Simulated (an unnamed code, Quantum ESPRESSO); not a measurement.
# Mode couplings of ZrSc in the Bh ordering in a second program

What λ does ph.x give for ZrSc in the Bh ordering, and how does it hang on the broadening? The first relaxation steps of the session are not shown, so no cell shown is the starting entry, unless a step says so.

Calculated with the unnamed code and Quantum ESPRESSO 7.5; DFT LDA, scalar-relativistic, plane waves, PAW, in the first sound run; inputs show where later runs differ.

The structure was built from a prototype and need not be the compound's stable phase.

## (1) The cell after earlier relaxation steps

Symmetry: P-6m2, No. 187, hexagonal system. The conventional cell has a = 3.183 Å, b = 3.183 Å, c = 5.019 Å, α = 90.00°, β = 90.00°, γ = 120.00°. Nearest to Sc lie 6 Zr at 3.11 Å and 6 Sc at 3.18 Å. Nearest to Zr lie 6 Sc at 3.11 Å and 6 Zr at 3.18 Å. Farther neighbours are not listed.

## (2) Relaxing tightly for phonons

Phonons are second derivatives about the minimum, so the remaining forces must be small: the thresholds are tightened. Earlier relaxation steps are not shown.

The input, input.yaml:

```yaml
crystal:
  lattice:
    - [3.1827421873, 0.0, 0.0]
    - [-1.5913710937, 2.7563355879, 0.0]
    - [0.0, 0.0, 5.0189490629]
  atoms:
    - { symbol: Sc, position: [0.3333333333, 0.6666666667, 0.25] }
    - { symbol: Zr, position: [0.6666666667, 0.3333333333, 0.75] }
kpoints:
  mp_grid: { grid: [12, 12, 6] }
hamiltonian:
  xc: lda
scf:
  occupations: { method: methfessel_paxton, width: 0.2 }
output:
  forces: true
  stress: true
  eigenvalues: true
relax:
  adjacent_minimum: "off"
  f_tol: 0.001
  max_steps: 60
  cell: { stress_tol: 0.01 }
```

Launch:

```
> dft run input.yaml --threads 4 --pin off --max-ram 8192MiB --backend cpu --events-out ev --progress --plain --runs-dir out
```

Numbers of over 12 decimals in the logs are rounded to 6 here.

The log of the run:

```text
[the first part of the log is left out]
  E_xc         = -263.972597
  E_vxc        = -319.662436  (∫ρ·V_xc dr)
  E_paw        = -3759.703201  (= ΣΔE_a)
  E_vpaw       = -201.506742  (= ΣTr[D̂ρ^β])
  E_aug_tail   = 0.000034  (compensation charges beyond the density's cutoff)
  E_ewald      = -1964.014307
  E_core_change = 0.675324  (= ΣΔE_core)
  E_smearing   = -0.008885  (= −TS)
  E_closure    = 0.000000  (closes the sum)
  Σ components = -6166.474749   (vs F -6166.474749, Δ=0.00e0)
--- Forces (eV/Å), atoms counted from 1 ---
  atom   1  Sc    -0.00000000    -0.00000000     0.00000000
  atom   2  Zr     0.00000000     0.00000000     0.00000000
  max |Σ_I F_I| component: 5.55e-17 eV/Å
--- Stress (GPa, compression-positive) ---
        0.006859      -0.000000       0.000000
       -0.000000       0.006859       0.000000
        0.000000       0.000000      -0.002383
  P = ⅓ Tr σ = 0.0038 GPa (0.038 kbar)
--- Band table (eV; the first three rows and the last of 76) ---
  k-point 0: bands = ["-36.1708", "-35.9260", "-15.2753", "-14.8626", "-14.8626", "-13.9493", "-13.6100", "-13.6100", "6.9901", "9.9283", "13.6673", "13.6673", "13.7115", "14.0766", "14.4795", "14.4795"]
  k-point 1: bands = ["-36.1648", "-35.9324", "-15.2396", "-14.8618", "-14.8618", "-13.9919", "-13.6109", "-13.6109", "7.2146", "9.8664", "13.3337", "13.5694", "13.5694", "13.9427", "14.3193", "14.3193"]
  k-point 2: bands = ["-36.1516", "-35.9463", "-15.1600", "-14.8603", "-14.8603", "-14.0854", "-13.6127", "-13.6127", "7.8345", "9.5261", "12.7784", "13.4645", "13.4645", "13.6173", "14.0318", "14.0318"]
  k-point 75: bands = ["-36.0781", "-35.8372", "-15.2020", "-15.1432", "-15.1146", "-14.1685", "-14.0921", "-13.9293", "11.3396", "11.3759", "11.8252", "11.8712", "12.5556", "12.8829", "14.8212", "14.9249"]
--- Relaxed structure (3 steps of the walk, 3 accepted, 1 SCFs on fresh bases) ---
  F+E_penalty+E_count = -6166.47474891 eV   max|allowed force component| = 1.110e-16 eV/Å   (the final SCF, on the basis selected at the relaxed cell)
  cell:  # Å, volume = 44.0012 Å³
    - [3.182855, 2.8868462783071287e-11, 0.0]
    - [-1.591427, 2.756433, 0.0]
    - [0.0, 0.0, 5.015333]
  atoms:
    - { symbol: Sc, position: [0.333333, 0.666667, 0.25] }
    - { symbol: Zr, position: [0.666667, 0.333333, 0.75] }
```

The job ended after 4.4 s (4 threads of Arm Neoverse V2, shared host; peak memory 0.43 GiB; 16 s of CPU time).

Little changed from the start: no atom moved by 0.005 Å and no cell edge by 0.1 %.

This step gave:

| Item | Value |
| --- | --- |
| pressure | 0.003778 GPa |
| volume per atom | 22.00 Å³ |
| metallic on mesh | yes |
| gap on the k-mesh | 0 eV |

The largest force is now zero by symmetry and the largest stress component 0.0069 GPa.

## (3) Ground state with pw.x

ph.x needs a tightly converged ground state on the same k mesh; the cell is that of the step before.

This step: DFT LDA, scalar-relativistic, plane waves, GBRV ultrasoft pseudopotentials (Quantum ESPRESSO 7.5).

The input, pw.in:

```
 &control
    calculation='scf',
    prefix='x',
    outdir='./tmp',
    pseudo_dir='./pseudo',
    tprnfor=.true.,
    tstress=.true.,
 /
 &system
    ibrav=4,
    celldm(1)=6.01472418,
    celldm(3)=1.57573404,
    nat=2,
    ntyp=2,
    ecutwfc=45.0,
    ecutrho=360.0,
    occupations='smearing',
    smearing='mv',
    degauss=0.01469973,
    nbnd=21,
 /
 &electrons
    conv_thr=1.0d-11,
    mixing_beta=0.5,
 /
ATOMIC_SPECIES
 Sc     44.9559  Sc.upf
 Zr     91.2240  Zr.upf
ATOMIC_POSITIONS crystal
 Sc     0.333333333   0.666666667   0.250000000
 Zr     0.666666667   0.333333333   0.750000000
K_POINTS automatic
 8 8 4 0 0 0
```

Launch:

```
> OMP_NUM_THREADS=1 mpirun -n 4 pw.x -nk 4 -in pw.in > pw.x.log
```

The log of the run:

```text
Program PWSCF v.7.5

     This program is part of the open-source Quantum ESPRESSO suite
     for quantum simulation of materials; please cite
         "P. Giannozzi et al., J. Phys.:Condens. Matter 21 395502 (2009);
         "P. Giannozzi et al., J. Phys.:Condens. Matter 29 465901 (2017);
         "P. Giannozzi et al., J. Chem. Phys. 152 154105 (2020);
     in publications or presentations arising from this work. More details at

     G-vector sticks info
     --------------------
     sticks:   dense  smooth     PW     G-vecs:    dense   smooth      PW
     Sum         913     439    139                34233    12047    2045

     Using Slab Decomposition

     bravais-lattice index     =            4
     lattice parameter (alat)  =       6.0147  a.u.
     unit-cell volume          =     296.9345 (a.u.)^3
     number of atoms/cell      =            2
     number of atomic types    =            2
     number of electrons       =        23.00
     number of Kohn-Sham states=           21
     kinetic-energy cutoff     =      45.0000  Ry
     charge density cutoff     =     360.0000  Ry
     scf convergence threshold =      1.0E-11
     mixing beta               =       0.5000
     number of iterations used =            8  plain     mixing
     Exchange-correlation= SLA  PZ   NOGX NOGC
                           (   1   1   0   0   0   0   0)

     celldm(1)=   6.014724  celldm(2)=   0.000000  celldm(3)=   1.575734
     celldm(4)=   0.000000  celldm(5)=   0.000000  celldm(6)=   0.000000

     crystal axes: (cart. coord. in units of alat)
               a(1) = (   1.000000   0.000000   0.000000 )
               a(2) = (  -0.500000   0.866025   0.000000 )
               a(3) = (   0.000000   0.000000   1.575734 )

     reciprocal axes: (cart. coord. in units 2 pi/alat)
               b(1) = (  1.000000  0.577350 -0.000000 )
               b(2) = (  0.000000  1.154701  0.000000 )
               b(3) = (  0.000000 -0.000000  0.634625 )

     PseudoPot. # 1 for Sc read from file:
     ./pseudo/Sc.upf
     Pseudo is Ultrasoft + core correction, Zval = 11.0
     Using radial grid of  849 points,  6 beta functions with:
                l(1) =   0
                l(2) =   0
                l(3) =   1
                l(4) =   1
                l(5) =   2
                l(6) =   2
     Q(r) pseudized with  6 coefficients,  rinner =    1.200   1.200   1.200
                                                       1.200   1.200

     PseudoPot. # 2 for Zr read from file:
     ./pseudo/Zr.upf
     Pseudo is Ultrasoft + core correction, Zval = 12.0
     Using radial grid of  887 points,  6 beta functions with:
                l(1) =   0
                l(2) =   0
                l(3) =   1
                l(4) =   1
                l(5) =   2
                l(6) =   2
     Q(r) pseudized with  6 coefficients,  rinner =    1.200   1.200   1.200
                                                       1.200   1.200

     atomic species   valence    mass     pseudopotential
     Sc               11.00    44.95590     Sc( 1.00)
     Zr               12.00    91.22400     Zr( 1.00)

     12 Sym. Ops. (no inversion) found ( 6 have fractional translation)

   Cartesian axes

     site n.     atom                  positions (alat units)
         1        Sc     tau(   1) = (  -0.0000000   0.5773503   0.3939335  )
         2        Zr     tau(   2) = (   0.5000000   0.2886751   1.1818005  )

     number of k points=    30  Marzari-Vanderbilt smearing, width (Ry)=  0.0147
                       cart. coord. in units 2pi/alat
        k(    1) = (   0.0000000   0.0000000   0.0000000), wk =   0.0078125
        k(    2) = (   0.0000000   0.0000000   0.1586562), wk =   0.0156250
        k(    3) = (   0.0000000   0.0000000  -0.3173124), wk =   0.0078125
        k(    4) = (   0.0000000   0.1443376   0.0000000), wk =   0.0468750
        k(    5) = (   0.0000000   0.1443376   0.1586562), wk =   0.0937500
        k(    6) = (   0.0000000   0.1443376  -0.3173124), wk =   0.0468750
        k(    7) = (   0.0000000   0.2886751   0.0000000), wk =   0.0468750
        k(    8) = (   0.0000000   0.2886751   0.1586562), wk =   0.0937500
        k(    9) = (   0.0000000   0.2886751  -0.3173124), wk =   0.0468750
        k(   10) = (   0.0000000   0.4330127   0.0000000), wk =   0.0468750
        k(   11) = (   0.0000000   0.4330127   0.1586562), wk =   0.0937500
        k(   12) = (   0.0000000   0.4330127  -0.3173124), wk =   0.0468750
        k(   13) = (   0.0000000  -0.5773503   0.0000000), wk =   0.0234375
        k(   14) = (   0.0000000  -0.5773503   0.1586562), wk =   0.0468750
        k(   15) = (   0.0000000  -0.5773503  -0.3173124), wk =   0.0234375
        k(   16) = (   0.1250000   0.2165064   0.0000000), wk =   0.0468750
[...]
k(   23) = (   0.1250000   0.5051815   0.1586562), wk =   0.1875000
        k(   24) = (   0.1250000   0.5051815  -0.3173124), wk =   0.0937500
        k(   25) = (   0.2500000   0.4330127   0.0000000), wk =   0.0468750
        k(   26) = (   0.2500000   0.4330127   0.1586562), wk =   0.0937500
        k(   27) = (   0.2500000   0.4330127  -0.3173124), wk =   0.0468750
        k(   28) = (   0.2500000   0.5773503   0.0000000), wk =   0.0468750
        k(   29) = (   0.2500000   0.5773503   0.1586562), wk =   0.0937500
        k(   30) = (   0.2500000   0.5773503  -0.3173124), wk =   0.0468750

     Dense  grid:    34233 G-vectors     FFT dimensions: (  40,  40,  60)

     Smooth grid:    12047 G-vectors     FFT dimensions: (  25,  25,  48)

     Check: negative core charge=   -0.000002

     Initial potential from superposition of free atoms

     starting charge      22.9962, renormalised to      23.0000

     negative rho (up, down):  6.010E-02 0.000E+00
     Starting wfcs are   26 randomized atomic wfcs

     Self-consistent Calculation

     iteration #  1     ecut=    45.00 Ry     beta= 0.50
     Davidson diagonalization with overlap
     ethr =  1.00E-02,  avg # of iterations =  2.4

     Threshold (ethr) on eigenvalues was too large:
     Diagonalizing with lowered threshold

     Davidson diagonalization with overlap
     ethr =  1.76E-04,  avg # of iterations =  3.3

     negative rho (up, down):  6.038E-02 0.000E+00

     total energy              =    -193.59011030 Ry
     estimated scf accuracy    <       0.04272165 Ry

     iteration #  2     ecut=    45.00 Ry     beta= 0.50
     Davidson diagonalization with overlap
     ethr =  1.86E-04,  avg # of iterations =  2.7

     negative rho (up, down):  6.057E-02 0.000E+00

[...]
estimated scf accuracy    <       0.00000023 Ry

     iteration #  7     ecut=    45.00 Ry     beta= 0.50
     Davidson diagonalization with overlap
     ethr =  9.95E-10,  avg # of iterations =  3.9

     negative rho (up, down):  6.119E-02 0.000E+00

     total energy              =    -193.60353840 Ry
     estimated scf accuracy    <       0.00000001 Ry

     iteration #  8     ecut=    45.00 Ry     beta= 0.50
     Davidson diagonalization with overlap
     ethr =  5.13E-11,  avg # of iterations =  2.0

     negative rho (up, down):  6.118E-02 0.000E+00

     total energy              =    -193.60353840 Ry
     estimated scf accuracy    <          8.0E-10 Ry

     iteration #  9     ecut=    45.00 Ry     beta= 0.50
     Davidson diagonalization with overlap
     ethr =  3.47E-12,  avg # of iterations =  2.0

     negative rho (up, down):  6.118E-02 0.000E+00

     total energy              =    -193.60353840 Ry
     estimated scf accuracy    <          2.6E-11 Ry

     iteration # 10     ecut=    45.00 Ry     beta= 0.50
     Davidson diagonalization with overlap
     ethr =  1.14E-13,  avg # of iterations =  3.4

     negative rho (up, down):  6.118E-02 0.000E+00

     End of self-consistent calculation

          k = 0.0000 0.0000 0.0000 (  1497 PWs)   bands (ev):

   -36.1092 -35.8544 -15.2075 -14.8031 -14.8031 -13.8838 -13.5363 -13.5363
     7.0493   9.9934  13.7430  13.7430  13.7725  14.1417  14.5373  14.5373
    14.9303  14.9303  16.9423  16.9423  21.5315

          k = 0.0000 0.0000 0.1587 (  1502 PWs)   bands (ev):

   -36.0973 -35.8670 -15.1334 -14.8016 -14.8016 -13.9719 -13.5381 -13.5381
     7.5436   9.8109  13.0853  13.5800  13.5800  13.8544  14.2330  14.2330
    15.5143  15.5143  16.9823  16.9823  22.8491

          k = 0.0000 0.0000-0.3173 (  1520 PWs)   bands (ev):

   -36.0839 -35.8810 -15.0464 -14.8001 -14.8001 -14.0729 -13.5399 -13.5399
     8.5904   8.9899  12.6757  13.4840  13.5261  13.5261  13.9398  13.9398
    16.2760  16.2760  16.7102  16.7102  23.7479

          k = 0.0000 0.1443 0.0000 (  1515 PWs)   bands (ev):

   -36.0971 -35.8431 -15.1788 -14.8648 -14.8181 -13.8882 -13.6584 -13.5628
     7.4649  10.3548  13.0912  13.1078  14.1380  14.2271  14.6212  14.6329
    14.6426  14.8277  17.1146  17.9394  21.4772

          k = 0.0000 0.1443 0.1587 (  1525 PWs)   bands (ev):

   -36.0867 -35.8540 -15.1177 -14.8667 -14.8161 -13.9622 -13.6545 -13.5651
     7.9365  10.1806  12.5650  13.1407  13.7304  13.8887  14.2426  14.4653
    15.3993  15.4935  17.0491  17.4429  22.9352

          k = 0.0000 0.1443-0.3173 (  1546 PWs)   bands (ev):

   -36.0753 -35.8660 -15.0442 -14.8741 -14.8142 -14.0406 -13.6532 -13.5675
     9.0049   9.2669  12.5084  13.0131  13.3047  13.8614  13.9669  14.1446
    16.2590  16.3532  16.5990  16.7871  24.0888

          k = 0.0000 0.2887 0.0000 (  1519 PWs)   bands (ev):

   -36.0681 -35.8154 -15.1075 -15.0119 -14.8540 -13.9434 -13.9006 -13.6260
     8.5444  10.9770  11.9974  12.4210  13.8103  14.1063  14.2174  15.1866
    15.3862  15.6791  17.3716  19.6873  21.1862

          k = 0.0000 0.2887 0.1587 (  1526 PWs)   bands (ev):

   -36.0615 -35.8223 -15.0902 -15.0106 -14.8510 -13.9680 -13.8978 -13.6297
     8.9073  10.8518  11.7731  12.5570  13.4590  14.0708  14.2111  15.1787
    15.6968  15.7767  17.1415  18.2864  22.5925

          k = 0.0000 0.2887-0.3173 (  1524 PWs)   bands (ev):

[...]
16.4344  16.4531  16.6815  16.9439  24.1343

          k = 0.0000 0.4330 0.0000 (  1513 PWs)   bands (ev):

[...]
16.6282  17.0873  17.5165  20.5275  21.5747

          k = 0.0000 0.4330 0.1587 (  1514 PWs)   bands (ev):

[...]
16.6224  16.6492  17.4434  18.7369  21.4701

          k = 0.0000 0.4330-0.3173 (  1522 PWs)   bands (ev):

[...]
16.6280  17.1004  17.2332  17.3424  22.2734

          k = 0.0000-0.5774 0.0000 (  1526 PWs)   bands (ev):

[...]
17.5572  17.9553  18.0633  19.1796  21.4027

          k = 0.0000-0.5774 0.1587 (  1506 PWs)   bands (ev):

[...]
16.8686  17.5326  18.0700  18.4912  21.2337

          k = 0.0000-0.5774-0.3173 (  1484 PWs)   bands (ev):

[...]
16.8436  17.2482  17.7654  18.0672  21.2322

          k = 0.1250 0.2165 0.0000 (  1529 PWs)   bands (ev):

[...]
14.9670  15.5495  17.2328  19.2711  21.3091

          k = 0.1250 0.2165 0.1587 (  1521 PWs)   bands (ev):

[...]
k = 0.1250 0.2165-0.3173 (  1528 PWs)   bands (ev):

[...]
k = 0.1250 0.3608 0.0000 (  1512 PWs)   bands (ev):

[...]
k = 0.1250 0.3608 0.1587 (  1510 PWs)   bands (ev):

[...]
k = 0.1250 0.3608-0.3173 (  1510 PWs)   bands (ev):

[...]
k = 0.1250 0.5052 0.0000 (  1512 PWs)   bands (ev):

[...]
k = 0.1250 0.5052 0.1587 (  1511 PWs)   bands (ev):

[...]
16.7377  17.1716  18.2091  19.0692  21.3586

          k = 0.1250 0.5052-0.3173 (  1506 PWs)   bands (ev):

[...]
16.8767  17.2741  17.5540  18.7159  21.7435

          k = 0.2500 0.4330 0.0000 (  1510 PWs)   bands (ev):

[...]
16.8838  17.1998  18.2539  20.3015  20.8514

          k = 0.2500 0.4330 0.1587 (  1502 PWs)   bands (ev):

[...]
16.4686  17.2387  18.5729  19.3663  21.4397

          k = 0.2500 0.4330-0.3173 (  1498 PWs)   bands (ev):

   -36.0250 -35.7774 -15.1728 -15.0489 -14.9860 -14.1285 -13.8862 -13.8664
    10.6005  11.1217  12.0975  12.4760  12.8215  12.8942  14.7194  14.7802
    16.9951  17.2692  17.8613  19.0331  22.5350

          k = 0.2500 0.5774 0.0000 (  1506 PWs)   bands (ev):

   -36.0194 -35.7663 -15.1443 -15.0351 -14.9791 -14.1820 -13.9670 -13.9267
    11.0432  11.1934  11.4409  11.8688  12.8621  13.7159  14.5955  16.6243
    16.9844  17.1480  18.7219  19.2224  19.7455

          k = 0.2500 0.5774 0.1587 (  1509 PWs)   bands (ev):

   -36.0192 -35.7664 -15.1590 -15.0394 -15.0144 -14.1576 -13.9609 -13.8963
    10.9085  11.4169  11.7443  11.8499  12.8053  13.4019  14.5960  16.0885
    16.6629  17.1524  18.8735  19.5177  20.7978

          k = 0.2500 0.5774-0.3173 (  1510 PWs)   bands (ev):

   -36.0189 -35.7666 -15.1760 -15.0484 -15.0384 -14.1407 -13.9486 -13.8688
    10.9026  11.3569  12.0351  12.2502  12.7630  12.8715  14.9342  14.9932
    16.7315  17.1348  18.8310  20.2775  21.5531

     the Fermi energy is    12.4383 ev

!    total energy              =    -193.60353840 Ry
     estimated scf accuracy    <          1.5E-12 Ry
     smearing contrib. (-TS)   =      -0.00013239 Ry
     internal energy E=F+TS    =    -193.60340601 Ry

     The total energy is F=E-TS. E is the sum of the following terms:
     one-electron contribution =     -51.38078233 Ry
     hartree contribution      =      33.03722971 Ry
     xc contribution           =     -30.90746446 Ry
     ewald contribution        =    -144.35238894 Ry

     convergence has been achieved in  10 iterations

     negative rho (up, down):  6.118E-02 0.000E+00

     Forces acting on atoms (cartesian axes, Ry/au):

     atom    1 type  1   force =     0.00000000    0.00000000    0.00000000
     atom    2 type  2   force =     0.00000000    0.00000000    0.00000000

     Total force =     0.000000     Total SCF correction =     0.000000

     Computing stress (Cartesian axis) and pressure

     negative rho (up, down):  6.118E-02 0.000E+00
          total   stress  (Ry/bohr**3)                   (kbar)     P=        0.81
   0.00000404  -0.00000000  -0.00000000            0.59       -0.00       -0.00
  -0.00000000   0.00000404  -0.00000000           -0.00        0.59       -0.00
   0.00000000  -0.00000000   0.00000841            0.00       -0.00        1.24

     Writing all to output data dir ./tmp/x.save/ :
     XML data file, charge density, pseudopotentials, collected wavefunctions

   JOB DONE.
```

This step gave:

| Property | Result |
| --- | --- |
| pressure | 0.08067 GPa |

With these potentials, mesh and smearing the cell is at 0.081 GPa.

[end of part 1 of 7]

[Logs are printed without paths, hosts, clocks, repeated set-up lines and the standing remarks that a program may print on its own settings, such as how far it seeks lower states.]

[Hosts, paths, dates, database ids (printed as entryN), source tags and the programs' standing remarks are cut or masked in the printed files.]
